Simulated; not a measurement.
The system is Y2COS MXene monolayer.

The cell holds 5 atoms: 1 S, 2 Y, 1 C and 1 O. Cell: a = 3.607 Å, b = 3.607 Å, c = 23.474 Å, α = 90.0°, β = 90.0°, γ = 120.0°. Vacuum lies along c.

```xyz
5
Lattice="3.6070 0.0000 0.0000 -1.8035 3.1237 0.0000 0.0000 0.0000 23.4736" Properties=species:S:1:pos:R:3
S     0.0000    2.0825    9.0000
Y     1.8035    1.0412   10.6329
C     0.0000    0.0000   11.9991
Y     0.0000    2.0825   13.7831
O     1.8035    1.0412   14.4736
```

Level of theory: plane-wave DFT, PBE-D3(BJ), built-in PAW (set soft_1); PAW set soft_1. Run with cutoff 420 eV, 18×18×1 k-mesh, smearing width 0.02585 eV, 1 layers, stack Y2COS MXene monolayer, PAW set soft 1. The main runs have no spin polarisation; a magnetic state could lie lower and would change these results. Spin-orbit coupling is left out.

Give the electronic bands at this level of theory.

An even count of 38 valence electrons could fill 19 bands, but bands overlap in energy here, so the system is a metal. Of the bands kept, 3 cross the Fermi level on this path.

The electronic bands at the labelled points (eV, zero at the Fermi level):

```csv
point,band 16,band 17,band 18,band 19,band 20,band 21,band 22,band 23
Γ,-0.78,-0.78,-0.05,0.93,0.93,3.87,4.18,4.20
halfway,-1.61,-0.79,-0.76,0.20,0.33,3.17,4.60,4.81
M,-1.59,-1.07,-0.97,-0.25,0.22,2.66,4.88,5.05
halfway,-1.57,-1.35,-0.88,-0.56,-0.17,3.39,4.69,5.02
K,-1.75,-1.43,-1.14,-0.69,-0.33,3.94,4.90,5.03
halfway,-1.76,-0.99,-0.69,-0.15,0.21,3.78,3.96,4.85
Γ,-0.78,-0.78,-0.05,0.93,0.93,3.87,4.18,4.20
```

Wall times in the study that this comes from, which may hold more runs than are used here (PBE-D3(BJ), Y2CSO, 5 atoms, cutoff 420 eV), all on 2 threads of Arm Neoverse V1, shared host:

| run | k-mesh | runs | wall time |
| --- | --- | --- | --- |
| cell relaxation | 12×12×1 | 1 | 2.6 min |
| SCF, bands and DOS | 18×18×1 | 1 | 29 s |
| SCF and bands | 18×18×1 | 2 | 29 s each |

[Logs are printed without paths, hosts, clocks, repeated set-up lines and the standing remarks that a program may print on its own settings, such as how far it seeks lower states.]

[Hosts, paths, dates, database ids (printed as entryN), source tags and the programs' standing remarks are cut or masked in the printed files.]

[Maps of the electrostatic potential energy from the program leave out the sawtooth potential of an applied field or a dipole correction, so their vacuum need not be flat; planar profiles and work functions include it.]
